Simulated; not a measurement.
**Ca on W(110): change of the work function**

Wanted: Δφ(θ) for Ca/W(110), starting from the longbridge site.

Calculated with an electronic-structure code; plane-wave DFT, PBE, built-in PAW, in the first sound run; inputs show where later runs differ.

This is a report of a sequence of runs, with most program output left out.

**1. Starting point**

The cell holds 4 atoms: 4 W. Cell: a = 2.737 Å, b = 2.737 Å, c = 24.703 Å, α = 90.0°, β = 90.0°, γ = 70.5°. Vacuum lies along c.

**2. The clean slab**

The bare slab comes first, as the zero from which every change is counted. The two lowest layers are held at bulk places and the upper ones relax. The dipole correction removes the false field that a one-sided slab makes across the periodic vacuum, so each face gets a flat vacuum level of its own.

File input.yaml:

```yaml
crystal:
  lattice:
    - [2.2344574285, -1.58, 0.0]
    - [2.2344574285, 1.58, 0.0]
    - [0.0, 0.0, 24.7033722856]
  atoms:
    - { symbol: W, position: [0.0, 0.0, 0.3643227287] }
    - { symbol: W, position: [0.5, 0.5, 0.4547742429] }
    - { symbol: W, position: [0.0, 0.0, 0.5452257571] }
    - { symbol: W, position: [0.5, 0.5, 0.6356772713] }
kpoints:
  mp_grid: { grid: [12, 12, 1] }
hamiltonian:
  xc: pbe
scf:
  occupations: { method: fermi_dirac, width: 0.1 }
  convergence: { dr2_threshold: 1.0e-08 }
efield:
  axis: 3
  dipole_correction: true
  ramp_position: 0.97
  ramp_width: 0.06
relax:
  f_tol: 0.02
  max_steps: 60
  constraints: [{ sites: [0, 1] }]
output:
  write_potential: true
  write_density: true
  volumetric_format: npy
```

Command:

```console
$ dft run input.yaml --threads 4 --pin off --max-ram 6144MiB --backend cpu --events-out ev --progress --plain --runs-dir out
```

Wall time 66 s (4 threads of Arm Neoverse N1, shared host); peak memory 0.58 GiB; 3.2 min of CPU time.

Step by step:

```csv
step,energy less that of the first step (eV),largest force component (eV/Å)
1,0.0000,0.6535
2,0.0440,1.3654
3,-0.0126,0.0900
4,-0.0130,0.0113
```

Relaxation step 2 was tried and not accepted.

The run keeps the 4 symmetry operations that it works with, so distortions that break them were not tested.

The atoms that moved most (Å):

```csv
atom,dx,dy,dz,length
W3,0.000,0.000,0.038,0.038
```

This step gave:

| Item | Value |
| --- | --- |
| energy at zero smearing | -41536.4168 eV |
| work function, upper face | 4.845 eV |
| work function, lower face | 4.899 eV |
| dipole along the normal | 0.002118 e·Å |
| step between the vacuum levels | -0.05428 eV |

Running mean over 2.234 Å of the planar mean; the ramp of the sawtooth is left out. Electron's electrostatic potential energy less the Fermi level against z:

```csv
z (Å),electron's electrostatic potential energy less the Fermi level (eV)
4,4.90
5,4.89
6,4.75
7,3.30
8,-5.75
9,-12.2
10,-12.6
11,-12.7
12,-12.5
13,-12.6
14,-13.0
15,-12.9
16,-11.5
17,-2.27
18,4.06
19,4.78
20,4.84
21,4.84
```

The relaxation took 4 steps and lowered the energy by 0.013 eV; the largest force on the free atoms ends at 0.011 eV/Å.

The work function of the upper face is 4.84 eV.

**3. The covered slab, coverage 0.25 ML**

System of this step: CaW16 (Ca/W(110)). The cell holds 17 atoms: 16 W and 1 Ca. Its edges and angles: a = 5.473 Å, b = 5.473 Å, c = 27.877 Å, α = 90.0°, β = 90.0°, γ = 70.5°. Vacuum lies along c.

The clean slab as it ended is repeated in the plane and the adsorbate is set on one face; the cell's size fixes the coverage, and the k-mesh shrinks with it to keep the sampling density about even. Adsorbate and upper layers relax, since the dipole depends on the height.

File input.yaml:

```yaml
crystal:
  lattice:
    - [4.468914857, -3.16, 0.0]
    - [4.468914857, 3.16, 0.0]
    - [0.0, 0.0, 27.8768541214]
  atoms:
    - { symbol: W, position: [0.0, 0.0, 0.3228484807] }
    - { symbol: W, position: [0.25, 0.25, 0.403003057] }
    - { symbol: W, position: [0.0, 0.0, 0.4845163889] }
    - { symbol: W, position: [0.25, 0.25, 0.5631539883] }
    - { symbol: W, position: [0.0, 0.5, 0.3228484807] }
    - { symbol: W, position: [0.25, 0.75, 0.403003057] }
    - { symbol: W, position: [0.0, 0.5, 0.4845163889] }
    - { symbol: W, position: [0.25, 0.75, 0.5631539883] }
    - { symbol: W, position: [0.5, 0.0, 0.3228484807] }
    - { symbol: W, position: [0.75, 0.25, 0.403003057] }
    - { symbol: W, position: [0.5, 0.0, 0.4845163889] }
    - { symbol: W, position: [0.75, 0.25, 0.5631539883] }
    - { symbol: W, position: [0.5, 0.5, 0.3228484807] }
    - { symbol: W, position: [0.75, 0.75, 0.403003057] }
    - { symbol: W, position: [0.5, 0.5, 0.4845163889] }
    - { symbol: W, position: [0.75, 0.75, 0.5631539883] }
    - { symbol: Ca, position: [0.0, 0.0, 0.6771515193] }
kpoints:
  mp_grid: { grid: [6, 6, 1] }
hamiltonian:
  xc: pbe
scf:
  occupations: { method: fermi_dirac, width: 0.1 }
  convergence: { dr2_threshold: 1.0e-08 }
efield:
  axis: 3
  dipole_correction: true
  ramp_position: 0.97
  ramp_width: 0.06
relax:
  f_tol: 0.02
  max_steps: 60
  constraints: [{ sites: [0, 1, 4, 5, 8, 9, 12, 13] }]
output:
  bader: true
  dos: { projected: true, e_range: [-8, 4] }
  write_potential: true
  write_density: true
  volumetric_format: npy
  elf: true
```

Run time: 15 min. Hardware: 4 threads; peak memory 3 GiB.

Step by step:

```csv
step,energy less that of the first step (eV),largest force component (eV/Å)
1,0.0000,1.3642
2,-0.2807,1.2737
3,-0.5115,0.8304
4,-0.6158,0.1241
5,-0.6209,0.1338
6,-0.6238,0.0344
7,-0.6239,0.0028
```

The run keeps the 4 symmetry operations that it works with, so distortions that break them were not tested.

The atoms that moved most (Å):

```csv
atom,dx,dy,dz,length
Ca17,0.000,0.000,-0.629,0.629
W16,0.030,0.000,0.044,0.053
W4,-0.030,0.000,0.044,0.053
W12,0.000,0.031,-0.010,0.032
W8,0.000,-0.031,-0.010,0.032
W15,0.000,0.000,-0.012,0.012
W7,0.000,0.000,-0.008,0.008
W11,0.000,0.000,-0.008,0.008
```

Final coordinates:

```cif
data_structure
_symmetry_space_group_name_H-M 'P 1'
_symmetry_Int_Tables_number 1
_cell_length_a 5.4733
_cell_length_b 5.4733
_cell_length_c 27.8769
_cell_angle_alpha 90.000
_cell_angle_beta 90.000
_cell_angle_gamma 70.529
_cell_volume 787.34
loop_
_atom_site_label
_atom_site_type_symbol
_atom_site_fract_x
_atom_site_fract_y
_atom_site_fract_z
_atom_site_occupancy
W1 W 0.00000 0.00000 0.32285 1
W2 W 0.25000 0.25000 0.40300 1
W3 W 0.00000 0.00000 0.48428 1
W4 W 0.24663 0.24663 0.56472 1
W5 W 0.00000 0.50000 0.32285 1
W6 W 0.25000 0.75000 0.40300 1
W7 W 0.00000 0.50000 0.48421 1
W8 W 0.25486 0.74514 0.56281 1
W9 W 0.50000 0.00000 0.32285 1
W10 W 0.75000 0.25000 0.40300 1
W11 W 0.50000 0.00000 0.48421 1
W12 W 0.74514 0.25486 0.56281 1
W13 W 0.50000 0.50000 0.32285 1
W14 W 0.75000 0.75000 0.40300 1
W15 W 0.50000 0.50000 0.48408 1
W16 W 0.75337 0.75337 0.56472 1
Ca17 Ca 0.00000 0.00000 0.65458 1
```

This step gave:

- energy at zero smearing: -167963.4891 eV
- work function, upper face: 2.048 eV
- work function, lower face: 4.896 eV
- dipole along the normal: 0.4446 e·Å
- step between the vacuum levels: -2.849 eV

Running mean over 2.234 Å of the planar mean; the ramp of the sawtooth is left out. Table of electron's electrostatic potential energy less the Fermi level by z:

```csv
z (Å),electron's electrostatic potential energy less the Fermi level (eV)
4,4.90
5,4.88
6,4.75
7,3.28
8,-5.75
9,-12.2
10,-12.5
11,-12.7
12,-12.5
13,-12.6
14,-12.7
15,-12.6
16,-11.6
17,-4.18
18,-0.597
19,-0.473
20,1.28
21,1.87
22,2.01
23,2.04
24,2.05
```

The density of states has structure finer than the step of the table below, so its rows give means over 0.25 eV, whole bins alone (the curve runs from -8 to 1.74 eV). Peaks (eV: height): -3.310: 28.2, -3.100: 43.7, -2.920: 29.0, -2.740: 29.3, -2.590: 28.0, -2.290: 35.0, 1.590: 28.0.

Density of states against energy, zero at the Fermi level; means over each step:

energy (eV), density of states (states/eV a cell) and a bar:
```
    -7.75        0.9 
    -7.50        1.8 #
    -7.25        2.0 #
    -7.00        2.3 ##
    -6.75        2.1 ##
    -6.50        1.6 #
    -6.25        4.3 ####
    -6.00        5.1 #####
    -5.75       10.8 #############
    -5.50        8.4 #########
    -5.25       10.9 #############
    -5.00       11.6 ##############
    -4.75       13.1 ###############
    -4.50       20.7 #########################
    -4.25       12.7 ###############
    -4.00       12.2 ##############
    -3.75        9.0 ##########
    -3.50        8.4 #########
    -3.25       19.9 ########################
    -3.00       24.7 ##############################
    -2.75       24.4 ##############################
    -2.50       20.8 #########################
    -2.25       22.3 ###########################
    -2.00       20.6 #########################
    -1.75       22.7 ###########################
    -1.50       22.4 ###########################
    -1.25       15.0 ##################
    -1.00       14.8 #################
    -0.75       10.4 ############
    -0.50       14.2 #################
    -0.25       11.7 ##############
     0.00       13.5 ################
     0.25       13.5 ################
     0.50       14.7 #################
     0.75       14.1 #################
     1.00       18.8 #######################
     1.25       20.4 #########################
     1.50       22.7 ############################
```

Projected DOS per atom over height of the atomic layer and energy from the Fermi level. Layers: W4 W4 W4 W4 Ca from below.

Values in states/eV, 22 rows by 5 columns, each cell a mean:
```
1.08 1.27 1.23 0.97 0.21
1.11 0.98 0.99 1.08 0.39
1.06 0.61 0.57 0.89 0.38
0.93 0.47 0.49 0.90 0.56
0.79 0.45 0.47 0.94 0.38
1.05 0.40 0.46 0.87 0.23
1.23 0.47 0.53 1.15 0.23
1.72 0.95 0.95 1.55 0.37
1.39 1.07 1.08 1.62 0.42
1.34 1.13 1.14 1.52 0.34
1.34 1.64 1.60 1.41 0.08
0.66 1.25 1.23 0.73 0.01
0.58 0.65 0.64 0.61 0.01
0.77 0.88 0.86 0.76 0.01
0.83 1.20 1.18 0.84 0.03
0.48 0.93 0.93 0.48 0.03
0.39 0.84 0.83 0.40 0.02
0.27 0.46 0.45 0.27 0.02
0.10 0.19 0.19 0.10 0.01
0.11 0.17 0.17 0.12 0.01
0.09 0.16 0.16 0.09 0.01
0.03 0.09 0.09 0.03 0.00
```
Columns: height of the atomic layer (Å) from 9 to 18.2 (not evenly spaced); rows upwards: energy from the Fermi level (eV) from -7.96 to 1.75.

Electrostatic potential energy in the ca plane at fractional y = 0.000, with atoms of W and Ca within 0.2 Å of it. With pseudopotentials it is smooth inside the atoms' cores, unlike the true potential.

Ten even steps from '0' (-59 eV) to '9' (9 eV), each cell a mean:
```
00489999985100279999999730037899999999999999
24789999997423589999999864468999999999999999
77899989999877899999999987789999999999999999
88999888999988999989999999999999999999999999
77899989999777899999999999999999999999999999
24789999997423589999999999999999999999999999
00489999985100279999999999999999999999999999
00489999985000269999999999999999999999999999
02589999986201479999999999999999999999999999
56899989998655789999999999999999999999999999
88999888999888999989999999999999999999999999
88999988999888999989999998889999999999999999
46899989998655789999999876678999999999999999
02589999986201479999999741257899999999999999
00489999985000269999999620037899999999999999
```
Columns run along c (16.0 Å, from fractional 0.32 to 0.90 of the cell; values clipped at the 3rd and 97th percentile), rows up along a (5.5 Å). Atoms in or near the plane, at fractional coordinates: W at (0.32, 0.00), W at (0.48, 0.00), W at (0.32, 0.50), W at (0.48, 0.50), Ca at (0.65, 0.00).

Valence density in the ca plane at fractional y = 0.000, with atoms of W and Ca within 0.2 Å of it. It is the smooth field of the valence electrons, not physical close to the nuclei.

Ten steps, logarithmic in the rise over the least value, from '0' (0.0 e/Å³) to '9' (6.2 e/Å³), each cell a mean:
```
99743333346999854333333589974100000000000000
87543333335788643333332367753100000000000000
55433444333455433444332234421000000000000000
44333444333444433444332211110000000000000000
55433444334555433444332111000000000000000000
87543333335788643333322110000000000000000000
99743333346999854333321110000000000000000000
99743333346999854333321100000000000000000000
98643333345899753333322110000000000000000000
76433344334676543344332110000000000000000000
44333444333444433444332111000000000000000000
44333444333444433444332222210000000000000000
76433344334677543344332346642000000000000000
98643333345899753333332478874100000000000000
99743333346999854333333589985100000000000000
```
Columns run along c (16.0 Å, from fractional 0.32 to 0.90 of the cell), rows up along a (5.5 Å). Atoms in or near the plane, at fractional coordinates: W at (0.32, 0.00), W at (0.48, 0.00), W at (0.32, 0.50), W at (0.48, 0.50), Ca at (0.65, 0.00).

ELF in the ca plane at fractional y = 0.000, with atoms of W and Ca within 0.2 Å of it. It is the smooth field of the valence electrons, not physical close to the nuclei.

Ten even steps from '0' (0.00) to '9' (0.85), each cell a mean:
```
47535434534746734444541499996102454310000000
76345434542577424444553279983002444210000000
43345444553343345444565224431013443110000000
43454444555444455444566410000023322100000000
43345444553343345444566642101122211000000000
76345434532577424434455543222221100000000000
47535444534745734544454443322211000000000000
16535544535714734544444433322111000000000000
77435434533777634444455543322211100000000000
64345434542355335444456643111222110000000000
43454444554333355444566521000123221000000000
43454444554333355444566311210013432100000000
64345434542465335444564147862012443210000000
77435434533777634444552389995102454310000000
16535544535713734544541599997102454321000000
```
Columns run along c (16.0 Å, from fractional 0.32 to 0.90 of the cell), rows up along a (5.5 Å). Atoms in or near the plane, at fractional coordinates: W at (0.32, 0.00), W at (0.48, 0.00), W at (0.32, 0.50), W at (0.48, 0.50), Ca at (0.65, 0.00).

The relaxation took 7 steps and lowered the energy by 0.62 eV; the largest force on the free atoms ends at 0.0028 eV/Å.

By hand: a sheet of dipoles makes a step −p/(ε₀A) in the electron's potential. With e/ε₀ = 180.95 V·Å, p = 0.4446 e·Å and A = 28.24 Å², that is −180.95 × (0.4446) / 28.24 = -2.849 eV, and the two vacuum levels of the run differ by -2.849 eV.

The covered face has 2.05 eV, -2.80 eV against the clean one; the bare back face has moved by -0.00 eV, a measure of how thin the slab is.

**4. The covered slab, coverage 0.5 ML**

System of this step: CaW8 (Ca/W(110)). The cell holds 18 atoms: 16 W and 2 Ca. Cell: a = 5.473 Å, b = 5.473 Å, c = 27.877 Å, α = 90.0°, β = 90.0°, γ = 70.5°. Vacuum lies along c.

Another coverage, to see how the dipoles act on each other as their distance changes.

input.yaml: that of step 3 with these lines changed.

```diff
@@ -23,2 +23,3 @@
     - { symbol: Ca, position: [0.0, 0.0, 0.6771515193] }
+    - { symbol: Ca, position: [0.5, 0.5, 0.6771515193] }
 kpoints:
@@ -45,2 +46 @@
   volumetric_format: npy
-  elf: true
```

It took 11 min on 4 threads; peak memory 3.1 GiB.

Relaxation path:

```csv
step,energy less that of the first step (eV),largest force component (eV/Å)
1,0.0000,0.8822
2,-0.3751,0.6786
3,-0.5982,0.2984
4,-0.6533,0.1306
5,-0.6597,0.0057
```

Forces are held to the 8 operations that the run works with; a distortion that breaks them can't arise in this run.

The atoms that moved most (Å):

```csv
atom,dx,dy,dz,length
Ca18,0.000,0.000,-0.549,0.549
Ca17,0.000,0.000,-0.549,0.549
W4,0.000,0.000,0.058,0.058
W16,0.000,0.000,0.058,0.058
W11,0.000,0.000,-0.010,0.010
W7,0.000,0.000,-0.010,0.010
W8,0.000,0.000,-0.010,0.010
W12,0.000,0.000,-0.010,0.010
```

Final coordinates:

```cif
data_structure
_symmetry_space_group_name_H-M 'P 1'
_symmetry_Int_Tables_number 1
_cell_length_a 5.4733
_cell_length_b 5.4733
_cell_length_c 27.8769
_cell_angle_alpha 90.000
_cell_angle_beta 90.000
_cell_angle_gamma 70.529
_cell_volume 787.34
loop_
_atom_site_label
_atom_site_type_symbol
_atom_site_fract_x
_atom_site_fract_y
_atom_site_fract_z
_atom_site_occupancy
W1 W 0.00000 0.00000 0.32285 1
W2 W 0.25000 0.25000 0.40300 1
W3 W 0.00000 0.00000 0.48430 1
W4 W 0.25000 0.25000 0.56523 1
W5 W 0.00000 0.50000 0.32285 1
W6 W 0.25000 0.75000 0.40300 1
W7 W 0.00000 0.50000 0.48414 1
W8 W 0.25000 0.75000 0.56280 1
W9 W 0.50000 0.00000 0.32285 1
W10 W 0.75000 0.25000 0.40300 1
W11 W 0.50000 0.00000 0.48414 1
W12 W 0.75000 0.25000 0.56280 1
W13 W 0.50000 0.50000 0.32285 1
W14 W 0.75000 0.75000 0.40300 1
W15 W 0.50000 0.50000 0.48430 1
W16 W 0.75000 0.75000 0.56523 1
Ca17 Ca 0.00000 0.00000 0.65745 1
Ca18 Ca 0.50000 0.50000 0.65745 1
```

This step gave:

| Item | Value |
| --- | --- |
| energy at zero smearing | -169780.5184 eV |
| work function, upper face | 3.104 eV |
| work function, lower face | 4.883 eV |
| dipole along the normal | 0.2778 e·Å |
| step between the vacuum levels | -1.780 eV |

Running mean over 2.234 Å of the planar mean; the ramp of the sawtooth is left out. The electron's electrostatic potential energy less the Fermi level by z:

z (Å), electron's electrostatic potential energy less the Fermi level (eV) and a bar from the least value:
```
      3.5        4.9 ##############################
      4.0        4.9 ##############################
      4.5        4.9 ##############################
      5.0        4.9 ##############################
      5.5        4.8 ##############################
      6.0        4.7 ##############################
      6.5        4.4 #############################
      7.0        3.3 ###########################
      7.5       -0.1 #####################
      8.0       -5.8 ############
      8.5      -10.5 ####
      9.0      -12.2 #
      9.5      -12.5 
     10.0      -12.6 
     10.5      -12.6 
     11.0      -12.7 
     11.5      -12.6 
     12.0      -12.5 
     12.5      -12.4 
     13.0      -12.5 
     13.5      -12.6 
     14.0      -12.6 
     14.5      -12.6 
     15.0      -12.5 
     15.5      -12.3 #
     16.0      -11.6 ##
     16.5       -8.9 ######
     17.0       -5.4 #############
     17.5       -3.7 ###############
     18.0       -3.9 ###############
     18.5       -4.2 ###############
     19.0       -3.4 ################
     19.5       -1.3 ###################
     20.0        0.9 #######################
     20.5        2.1 #########################
     21.0        2.6 ##########################
     21.5        2.9 ###########################
     22.0        3.0 ###########################
     22.5        3.1 ###########################
     23.0        3.1 ###########################
     23.5        3.1 ###########################
     24.0        3.1 ###########################
     24.5        3.1 ###########################
```

The density of states has structure finer than the step of the table below, so its rows give means over 0.25 eV, whole bins alone (the curve runs from -8 to 1.65 eV). Peaks (eV: height): -3.130: 35.4, -3.070: 37.2, -2.920: 31.5, -2.770: 38.1, -2.230: 28.4, -1.680: 28.1, 1.590: 26.6.

Table of density of states by energy, zero at the Fermi level; means over each step:

```csv
energy (eV),density of states (states/eV a cell)
-7.75,0.927
-7.50,1.72
-7.25,2.05
-7.00,2.25
-6.75,2.17
-6.50,1.58
-6.25,4.19
-6.00,4.90
-5.75,10.2
-5.50,8.48
-5.25,10.7
-5.00,12.0
-4.75,12.5
-4.50,20.5
-4.25,13.1
-4.00,11.8
-3.75,9.22
-3.50,8.05
-3.25,19.2
-3.00,24.3
-2.75,27.5
-2.50,19.7
-2.25,22.4
-2.00,21.2
-1.75,22.8
-1.50,21.5
-1.25,16.6
-1.00,14.2
-0.75,12.3
-0.50,14.1
-0.25,14.5
0.00,14.6
0.25,14.1
0.50,16.1
0.75,16.9
1.00,18.3
1.25,21.4
1.50,21.5
```

Projected DOS per atom over height of the atomic layer and energy from the Fermi level. Layers: W4 W4 W4 W4 Ca2 from below.

Ten even steps from '0' (0.00 states/eV) to '9' (1.73 states/eV), each cell a mean:
```
66650
65551
53352
52242
42262
62251
73371
95681
86682
76681
79982
36530
33330
45540
46640
25520
24420
12210
01000
00000
00000
00000
```
Columns: height of the atomic layer (Å) from 9 to 18.3 (not evenly spaced); rows upwards: energy from the Fermi level (eV) from -7.96 to 1.65.

The relaxation took 5 steps and lowered the energy by 0.66 eV; the largest force on the free atoms ends at 0.0057 eV/Å.

The covered face has 3.10 eV, -1.74 eV against the clean one; the bare back face has moved by -0.02 eV, a measure of how thin the slab is.

**5. Work function against coverage**

This step: plane-wave DFT, PBE, built-in PAW; work function against coverage.

The runs are now put side by side.

This step gave:

```
work function of the clean face     : 4.845 eV
largest change of the work function : -2.797 eV
```

Table of work function of the covered face by coverage:

```csv
coverage (adsorbates/nm²),work function of the covered face (eV)
0.00,4.84
3.54,2.05
7.08,3.10
```

The dipole per adsorbate comes from the change of the cell's dipole. Coverage, by row:

```csv
coverage (1/nm²),coverage (ML),work function (eV),change (eV),"dipole per adsorbate, positive end outwards (debye)",mean height of the added atoms over the highest substrate atom (Å)
3.541,0.25,2.048,-2.797,2.095,2.505
7.081,0.5,3.104,-1.741,0.647,2.571
```

[end of part 1 of 2]

[Logs are printed without paths, hosts, clocks, repeated set-up lines and the standing remarks that a program may print on its own settings, such as how far it seeks lower states.]

[Hosts, paths, dates, database ids (printed as entryN), source tags and the programs' standing remarks are cut or masked in the printed files.]

[Maps of the electrostatic potential energy from the program leave out the sawtooth potential of an applied field or a dipole correction, so their vacuum need not be flat; planar profiles and work functions include it.]

[The density of states shown here was stored with 400 of the rows of the run's finer table, so its peaks can read low, often by over a quarter, or be missed, and its means over a window can be off by a tenth or more.]
